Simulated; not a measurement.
```
Simulated STM of 1T-HgClI, 2 layers, AB
1.0
     4.13950    0.00000    0.00000
    -2.06975    3.58492    0.00000
     0.00000    0.00000   26.48238
I Hg Cl
2 2 2
Direct
  0.66667 0.33333 0.32097
  0.00000 0.00000 0.55870
  0.00000 0.00000 0.38893
  0.33333 0.66667 0.62640
  0.33333 0.66667 0.44120
  0.66667 0.33333 0.67903
# method: plane-wave DFT, PBE-D4, built-in PAW; Tersoff-Hamann images (and 1 further level or step)
# program: unnamed code
# settings of one run: cutoff 420 eV, 24×24×1 k-mesh, Fermi-Dirac occupations, smearing width 0.05 eV, surface 1T-HgClI, 2 layers, AB, biases (-1, -1.5, -2.5, 1, 1.5, 2.5) V, heights (2.5, 4) Å
# cost: 4 runs, 3.5 min in all on 2 threads of Intel Xeon Platinum 8559C (Emerald Rapids), shared host (the runs of this entry)
# notes: The program’s warnings: xc potential rough in thin density. Spin-orbit coupling is left out, which matters for the bands of elements this heavy.
# filled states, sample bias -1 V, setpoint the mean density at 2.5 Å: corrugation 0.54 Å, highest over Cl
# filled states, sample bias -1 V, setpoint the mean density at 4 Å: corrugation 0.19 Å, highest over Cl
# filled states, sample bias -1.5 V, setpoint the mean density at 2.5 Å: corrugation 0.92 Å, highest over Cl
# filled states, sample bias -1.5 V, setpoint the mean density at 4 Å: corrugation 0.46 Å, highest over Cl
# filled states, sample bias -2.5 V, setpoint the mean density at 2.5 Å: corrugation 1.0 Å, highest over Cl
# filled states, sample bias -2.5 V, setpoint the mean density at 4 Å: corrugation 0.40 Å, highest over Cl
# empty states, sample bias +1 V, setpoint the mean density at 2.5 Å: corrugation 0.39 Å, highest over Cl
# empty states, sample bias +1 V, setpoint the mean density at 4 Å: corrugation 0.13 Å, highest over Cl
# empty states, sample bias +1.5 V, setpoint the mean density at 2.5 Å: corrugation 0.44 Å, highest over Cl
# empty states, sample bias +1.5 V, setpoint the mean density at 4 Å: corrugation 0.17 Å, highest 2.4 Å off the nearest upper atom (Cl)
# empty states, sample bias +2.5 V, setpoint the mean density at 2.5 Å: corrugation 0.43 Å, highest over Cl
# empty states, sample bias +2.5 V, setpoint the mean density at 4 Å: corrugation 0.18 Å, highest over Cl
```

[Logs are printed without paths, hosts, clocks, repeated set-up lines and the standing remarks that a program may print on its own settings, such as how far it seeks lower states.]

[Hosts, paths, dates, database ids (printed as entryN), source tags and the programs' standing remarks are cut or masked in the printed files.]
